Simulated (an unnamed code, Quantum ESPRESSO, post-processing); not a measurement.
# honeycomb BAs, 1 layer in a field-effect set-up, part 4 of 7

Wanted: induced charge and band edges of honeycomb BAs, 1 layer beside a charged plate.

Quantum ESPRESSO 7.5; plane-wave DFT, PBE, GBRV ultrasoft pseudopotentials; geometry by the unnamed code with PAW datasets.

So far. Step 3 (Self-consistent run: neutral sheet, no gate): The run needed 15 iterations to bring the estimated error under 1e-07 Ry. Step 6 (Bands along a path: neutral sheet, no gate): Along this path the valence top lies at K and the conduction bottom at K.

## 7. Ground state: charge -0.0199 e against a gate

gate = .true. adds a charged plate at zgate that balances tot_charge; a barrier (block_1 to block_2, block_height) keeps the electrons off it, and dipfield leaves the far side free of field. Negative tot_charge adds electrons. The total energies that the log prints beside a gate are not used here.

Input file g1.in:

```
&control
  prefix = 'g1'
  outdir = './out'
  pseudo_dir = './pseudo'
  calculation = 'scf'
  tprnfor = .true.
  tefield = .true.
  dipfield = .true.
  gate = .true.
/
&system
  ibrav = 0
  nat = 2
  ntyp = 2
  ecutwfc = 40
  ecutrho = 200
  occupations = 'smearing'
  smearing = 'fd'
  degauss = 0.004
  edir = 3
  emaxpos = 0.251636
  eopreg = 0.01
  eamp = 0.0
  zgate = 0.263636
  block = .true.
  block_1 = 0.172727
  block_2 = 0.354545
  block_height = 2.0
  tot_charge = -0.0199
  nbnd = 10
/
&electrons
  conv_thr = 1e-07
  mixing_beta = 0.4
  electron_maxstep = 120
  mixing_mode = 'local-TF'
  startingpot = 'file'
/
ATOMIC_SPECIES
  As  74.9216  as_pbe_v1.uspp.F.UPF
  B   10.8100  b_pbe_v1.4.uspp.F.UPF
CELL_PARAMETERS angstrom
  3.38418265601982 0.00000000000000 0.00000000000000
  -1.69209132800991 2.93078815115986 -0.00000000000000
  0.00000000000000 -0.00000000000000 22.00000000000000
ATOMIC_POSITIONS crystal
  As  0.666666666667 0.333333333333 0.499999790061
  B   0.333333333333 0.666666666667 0.500000209939
K_POINTS automatic
  12 12 1 0 0 0
```

Command:

```sh
cp -r out/g0.save out/g1.save
OMP_NUM_THREADS=1 mpirun -n 4 pw.x -nk 4 -in g1.in > g1.out
```

What it wrote:

```text
[banner, memory and clock lines left out]
Program PWSCF v.7.5 starts
[citation notice left out]

[...]
Message from routine setup:
[...]
bravais-lattice index     =            0
     lattice parameter (alat)  =       6.3952  a.u.
     unit-cell volume          =    1472.5075 (a.u.)^3
     number of atoms/cell      =            2
     number of atomic types    =            2
     number of electrons       =         8.02
     number of Kohn-Sham states=           10
     kinetic-energy cutoff     =      40.0000  Ry
     charge density cutoff     =     200.0000  Ry
     scf convergence threshold =      1.0E-07
     mixing beta               =       0.4000
     number of iterations used =            8  local-TF  mixing
     Exchange-correlation=  SLA  PW   PBX  PBC
                           (   1   4   3   4   0   0   0)

[...]
PseudoPot. # 1 for As read from file:
     ./pseudo/as_pbe_v1.uspp.F.UPF
     Pseudo is Ultrasoft + core correction, Zval =  5.0
     Generated by new atomic code, or converted to UPF format
     Using radial grid of  875 points,  6 beta functions with:
                l(1) =   0
                l(2) =   0
                l(3) =   1
                l(4) =   1
                l(5) =   2
                l(6) =   2
     Q(r) pseudized with  8 coefficients,  rinner =    1.300   1.300   1.300
                                                       1.300   1.300

     PseudoPot. # 2 for B  read from file:
     ./pseudo/b_pbe_v1.4.uspp.F.UPF
     Pseudo is Ultrasoft + core correction, Zval =  3.0
     Generated by new atomic code, or converted to UPF format
     Using radial grid of  781 points,  4 beta functions with:
                l(1) =   0
                l(2) =   0
                l(3) =   1
                l(4) =   1
     Q(r) pseudized with  8 coefficients,  rinner =    1.100   1.100   1.100

     atomic species   valence    mass     pseudopotential
     As                5.00    74.92160     As( 1.00)
     B                 3.00    10.81000     B ( 1.00)

      6 Sym. Ops. (no inversion) found

                                    s                        frac. trans.

      isym =  1     identity

 cryst.   s( 1) = (     1          0          0      )
                  (     0          1          0      )
                  (     0          0          1      )

 cart.    s( 1) = (  1.0000000  0.0000000  0.0000000 )
                  (  0.0000000  1.0000000  0.0000000 )
                  (  0.0000000  0.0000000  1.0000000 )

      isym =  2     120 deg rotation - cryst. axis [0,0,1]

 cryst.   s( 2) = (     0          1          0      )
                  (    -1         -1          0      )
                  (     0          0          1      )

 cart.    s( 2) = ( -0.5000000 -0.8660254  0.0000000 )
                  (  0.8660254 -0.5000000  0.0000000 )
                  (  0.0000000  0.0000000  1.0000000 )

      isym =  3     120 deg rotation - cryst. axis [0,0,-1]

 cryst.   s( 3) = (    -1         -1          0      )
                  (     1          0          0      )
                  (     0          0          1      )

 cart.    s( 3) = ( -0.5000000  0.8660254  0.0000000 )
                  ( -0.8660254 -0.5000000  0.0000000 )
                  (  0.0000000  0.0000000  1.0000000 )

      isym =  4     inv. 180 deg rotation - cart. axis [1,0,0]

 cryst.   s( 4) = (    -1          0          0      )
                  (     1          1          0      )
                  (     0          0          1      )

 cart.    s( 4) = ( -1.0000000  0.0000000  0.0000000 )
                  (  0.0000000  1.0000000  0.0000000 )
                  (  0.0000000  0.0000000  1.0000000 )

      isym =  5     inv. 180 deg rotation - cryst. axis [0,1,0]

 cryst.   s( 5) = (     1          1          0      )
                  (     0         -1          0      )
                  (     0          0          1      )

 cart.    s( 5) = (  0.5000000  0.8660254  0.0000000 )
                  (  0.8660254 -0.5000000  0.0000000 )
                  (  0.0000000  0.0000000  1.0000000 )

      isym =  6     inv. 180 deg rotation - cryst. axis [1,1,0]

 cryst.   s( 6) = (     0         -1          0      )
                  (    -1          0          0      )
                  (     0          0          1      )

 cart.    s( 6) = (  0.5000000 -0.8660254  0.0000000 )
                  ( -0.8660254 -0.5000000  0.0000000 )
                  (  0.0000000  0.0000000  1.0000000 )

[...]
number of k points=    19  Fermi-Dirac smearing, width (Ry)=  0.0040
[...]
Dense  grid:    70321 G-vectors     FFT dimensions: (  30,  30, 192)

     Smooth grid:    50309 G-vectors     FFT dimensions: (  25,  25, 180)

     Adding charged plate to compensate the charge of the system - add_gatefield
     see PRB 89, 245406 (2014), works only for 2D systems perpendicular to z
                                i.e. 3rd lattice vector is (0,0,c)

        prefactor of the potential in [Ha a.u.]:    -0.003530
               position of the gate within cell:     0.26364
         ion-gate + gate-gate contribution to the total energy:    -0.422871
                         gate-gate contribution:     0.000487

        Adding potential to prevent charge spilling into region of the gate
        Potential is linearly increased and decreased within the first/last eopreg of block_size
[...]
[...]
------------------
[...]
negative rho (up, down):  1.522E-03 0.000E+00

[...]
Dipole               -0.1689 Ry au,         -0.4293 Debye
[...]
total energy              =     -47.00514773 Ry
     estimated scf accuracy    <       0.00098007 Ry

     iteration #  3     ecut=    40.00 Ry     beta= 0.40
[...]
[...]
------------------
[...]
negative rho (up, down):  1.300E-03 0.000E+00

[...]
Dipole               -0.1503 Ry au,         -0.3821 Debye
[...]
total energy              =     -47.00530064 Ry
     estimated scf accuracy    <       0.00003989 Ry

     iteration #  4     ecut=    40.00 Ry     beta= 0.40
[...]
[...]
------------------
[...]
negative rho (up, down):  1.150E-03 0.000E+00

[...]
Dipole               -0.1452 Ry au,         -0.3692 Debye
[...]
total energy              =     -47.00530363 Ry
     estimated scf accuracy    <       0.00000624 Ry

     iteration #  5     ecut=    40.00 Ry     beta= 0.40
[...]
[...]
------------------
[...]
negative rho (up, down):  5.484E-04 0.000E+00

[...]
Dipole               -0.1476 Ry au,         -0.3751 Debye
[...]
total energy              =     -47.00529764 Ry
     estimated scf accuracy    <       0.00000297 Ry

     iteration #  6     ecut=    40.00 Ry     beta= 0.40
[...]
[...]
------------------
[...]
negative rho (up, down):  4.479E-04 0.000E+00

[...]
Dipole               -0.1490 Ry au,         -0.3786 Debye
[...]
total energy              =     -47.00529635 Ry
     estimated scf accuracy    <       0.00000122 Ry

     iteration #  7     ecut=    40.00 Ry     beta= 0.40
[...]
[...]
------------------
[...]
negative rho (up, down):  3.692E-04 0.000E+00

[...]
Dipole               -0.1534 Ry au,         -0.3899 Debye
[...]
total energy              =     -47.00529539 Ry
     estimated scf accuracy    <       0.00000065 Ry

     iteration #  8     ecut=    40.00 Ry     beta= 0.40
[...]
[...]
------------------
[...]
negative rho (up, down):  2.880E-04 0.000E+00

[...]
Dipole               -0.1543 Ry au,         -0.3923 Debye
[...]
End of self-consistent calculation

          k = 0.0000 0.0000 0.0000 (  6323 PWs)   bands (ev):

   -16.9372  -7.0513  -4.6586  -4.6586   0.6237   0.8230   1.7005   1.7005
     1.7761   2.3469

     occupation numbers
     1.0000   1.0000   1.0000   1.0000   0.0000   0.0000   0.0000   0.0000
     0.0000   0.0000

          k = 0.0000 0.0962 0.0000 (  6327 PWs)   bands (ev):

   -16.8410  -6.9427  -5.2912  -4.8675   0.7685   0.9370   1.8856   1.9964
     2.1245   2.4707

     occupation numbers
     1.0000   1.0000   1.0000   1.0000   0.0000   0.0000   0.0000   0.0000
     0.0000   0.0000

[...]
the Fermi energy is    -2.3122 ev

!    total energy              =     -47.00529517 Ry
     estimated scf accuracy    <       0.00000010 Ry
     smearing contrib. (-TS)   =      -0.00006982 Ry
     internal energy E=F+TS    =     -47.00522535 Ry

     The total energy is F=E-TS. E is the sum of the following terms:
     one-electron contribution =    -124.80170703 Ry
     hartree contribution      =      63.67764206 Ry
     xc contribution           =     -34.49049262 Ry
     ewald contribution        =      49.03199955 Ry
     electric field correction =       0.00020329 Ry
     gate field correction     =      -0.42287060 Ry

     convergence has been achieved in   8 iterations

     negative rho (up, down):  2.880E-04 0.000E+00

     Forces acting on atoms (cartesian axes, Ry/au):

     atom    1 type  1   force =     0.00000000   -0.00000000    0.00061636
     atom    2 type  2   force =     0.00000000    0.00000000   -0.00061636
     The non-local contrib.  to forces
     atom    1 type  1   force =    -0.00000000   -0.00000000   -0.00022164
     atom    2 type  2   force =     0.00000000    0.00000000   -0.00145733
     The ionic contribution  to forces
     atom    1 type  1   force =    -0.00000000    0.00000000   -0.00004188
     atom    2 type  2   force =     0.00000000   -0.00000000    0.00004188
     The local contribution  to forces
     atom    1 type  1   force =    -0.00000000    0.00000000   -0.03046445
     atom    2 type  2   force =     0.00000000   -0.00000000   -0.01783365
     The core correction contribution to forces
     atom    1 type  1   force =     0.00000000   -0.00000000    0.00000585
     atom    2 type  2   force =    -0.00000000    0.00000000    0.00001894
     The Hubbard contrib.    to forces
     atom    1 type  1   force =     0.00000000    0.00000000    0.00000000
     atom    2 type  2   force =     0.00000000    0.00000000    0.00000000
     The SCF correction term to forces
     atom    1 type  1   force =    -0.00000000    0.00000000    0.00004972
     atom    2 type  2   force =     0.00000000   -0.00000000    0.00003913

     Gate contribution to forces:
     atom    1 type  1   force =    -0.00000000    0.00000000    0.01861367
     atom    2 type  2   force =    -0.00000000    0.00000000    0.01116819

     Total force =     0.000872     Total SCF correction =     0.000063

[...]
```

Read from the output:

| Quantity | Value |
| --- | --- |
| Fermi energy | -2.312 eV |

The run needed 8 iterations to bring the estimated error under 1e-07 Ry.

## 8. Density by pp.x

Input file g1.rho.in:

```
&inputpp
  prefix = 'g1'
  outdir = './out'
  filplot = 'g1.rho.dat'
  plot_num = 0
/
```

Command:

```sh
OMP_NUM_THREADS=1 mpirun -n 4 pp.x -in g1.rho.in > g1.rho.out
```

Numbers from this step:

* electrons by integration: 8.020 e

The density integrates to 8.020 electrons, as the 8.02 of the input ask.

## 9. Electrostatic potential

The potential should show the barrier, the kink at the plate, the step of the dipole correction and a flat far side.

Input file g1.pot.in:

```
&inputpp
  prefix = 'g1'
  outdir = './out'
  filplot = 'g1.pot.dat'
  plot_num = 11
/
```

Command:

```sh
OMP_NUM_THREADS=1 mpirun -n 4 pp.x -in g1.pot.in > g1.pot.out
```

What it wrote:

```text
[banner, memory and clock lines left out]
Program POST-PROC v.7.5 starts
[citation notice left out]

[...]
./out/g1.save/

[...]
negative rho (up, down):  2.880E-04 0.000E+00

     Adding external electric field

     Computed dipole along edir(3) :
        Dipole               -0.1543 Ry au,         -0.3923 Debye
        Dipole field         -0.0013 Ry au,

        Potential amp.        0.1084 Ry
        Total length         41.1582 bohr

     Calling punch_plot, plot_num =  11

     Adding external electric field

     Computed dipole along edir(3) :
        Dipole               -0.1543 Ry au,         -0.3923 Debye
        Dipole field         -0.0013 Ry au,

        Potential amp.        0.1084 Ry
        Total length         41.1582 bohr

     Writing data to file  g1.pot.dat
     Message from routine chdens:
     namelist plot not found or invalid, exiting
```

Electrostatic potential energy of an electron, with the sawtooth; zero at the Fermi level. Table of potential energy, planar mean by z:

z (Å), potential energy, planar mean (eV) and a bar from the least value:
```
      0.0        4.1 ####
      0.5        4.1 ####
      1.0        4.1 ####
      1.5        4.1 ####
      2.0        4.1 ####
      2.5        4.1 ####
      3.0        4.1 ####
      3.5        4.1 ####
      4.0       28.9 ############################
      4.5       31.3 ##############################
      5.0       31.3 ##############################
      5.5       31.3 ##############################
      6.0       29.9 #############################
      6.5       30.1 #############################
      7.0       30.3 #############################
      7.5       30.5 #############################
      8.0        3.4 ####
      8.5        3.6 ####
      9.0        3.6 ####
      9.5        3.0 ###
     10.0        0.2 #
     10.5       -0.4 
     11.0       20.3 ####################
     11.5       -0.4 
     12.0        0.3 #
     12.5        3.2 ###
     13.0        3.9 ####
     13.5        4.1 ####
     14.0        4.1 ####
     14.5        4.1 ####
     15.0        4.1 ####
     15.5        4.1 ####
     16.0        4.1 ####
     16.5        4.1 ####
     17.0        4.1 ####
     17.5        4.1 ####
     18.0        4.1 ####
     18.5        4.1 ####
     19.0        4.1 ####
     19.5        4.1 ####
     20.0        4.1 ####
     20.5        4.1 ####
     21.0        4.1 ####
     21.5        4.1 ####
```

## 10. Induced charge

Table of planar mean by z:

z (Å), planar mean (e/Å³) and a bar from the least value:
```
        5    0.00000 #######
        6    0.00000 #######
        7   -0.00003 ######
        8   -0.00008 #####
        9    0.00052 ##############
       10    0.00167 ##############################
       11   -0.00047 
       12    0.00011 ########
       13   -0.00004 ######
       14   -0.00001 #######
       15    0.00000 #######
       16    0.00000 #######
```

Table of running integral, electrons below z by z:

z (Å), running integral, electrons below z (e/Å²) and a bar from the least value:
```
        5    0.00000 #
        6    0.00000 #
        7   -0.00001 #
        8   -0.00009 
        9    0.00008 ##
       10    0.00135 ####################
       11    0.00189 ############################
       12    0.00206 ##############################
       13    0.00203 ##############################
       14    0.00201 #############################
       15    0.00201 #############################
       16    0.00201 #############################
       17    0.00201 #############################
       18    0.00201 #############################
       19    0.00201 #############################
       20    0.00201 #############################
       21    0.00201 #############################
```

(Continued in part 5 of 7.)

[Logs are printed without paths, hosts, clocks, repeated set-up lines and the standing remarks that a program may print on its own settings, such as how far it seeks lower states.]

[Hosts, paths, dates, database ids (printed as entryN), source tags and the programs' standing remarks are cut or masked in the printed files.]

[Maps of the electrostatic potential energy from the unnamed code leave out the sawtooth potential of an applied field or a dipole correction, so their vacuum need not be flat; planar profiles and work functions include it.]
